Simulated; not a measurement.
Computed results, one entry a study.

```json
{"subject": "ScAs (model cell, started as wurtzite): from the cell to its phonons", "lattice_ang": [[4.6005, 0.0, 0.0], [-2.3003, 3.9842, 0.0], [0.0, 0.0, 5.3261]], "atoms": [["Sc", 0.3333, 0.6667, 0.9375], ["Sc", 0.6667, 0.3333, 0.4375], ["As", 0.3333, 0.6667, 0.4375], ["As", 0.6667, 0.3333, 0.9375]], "method": "DFT PBEsol, scalar-relativistic, plane waves, norm-conserving pseudopotentials", "program": "unnamed code", "settings_of_one_run": "cutoff 1142.88 eV, 12×12×8 k-mesh, 2×2×1 q-mesh, Methfessel-Paxton occupations, smearing width 0.2 eV, PAW set nc", "cost": "5 runs, 22 min in all on 4 threads of Arm Neoverse V1, shared host (the runs of this entry)", "notes": "The structure was built from a prototype and need not be the compound’s stable phase. The program’s warnings: phonon interpolation lacks quadrupole term. The q mesh is too sparse to interpolate, so only the solved wavevectors are given. The relaxed cell left the space group of the starting entry, even within 0.1 Å, so it may not be the phase that the entry, or a measurement on it, describes. With no gap, or one that is small against the smearing, the frequencies hang on the k mesh and the smearing, most of all near Kohn anomalies. The starting cell was built on a prototype and not taken from a measurement, so the phase need not exist. These are harmonic frequencies at zero temperature: anharmonic shifts, linewidths and thermal expansion are left out.", "results": {"space_group_after_relaxation_within_0p01_a": "P6_3/mmc", "volume_per_atom": "24.4 Å³", "electronic_character": "no gap on this mesh", "highest_optical_mode_at_the_zone_centre_no_lo_to_term": "267 cm⁻¹", "lowest_optical_zone_centre_mode": "114 cm⁻¹", "lowest_mode_on_the_q_mesh_acoustic_modes_at_gamma_apart": "22.1 cm⁻¹", "imaginary_modes_on_the_2x2x1_q_mesh": "none"}}
```

[Logs are printed without paths, hosts, clocks, repeated set-up lines and the standing remarks that a program may print on its own settings, such as how far it seeks lower states.]

[Hosts, paths, dates, database ids (printed as entryN), source tags and the programs' standing remarks are cut or masked in the printed files.]
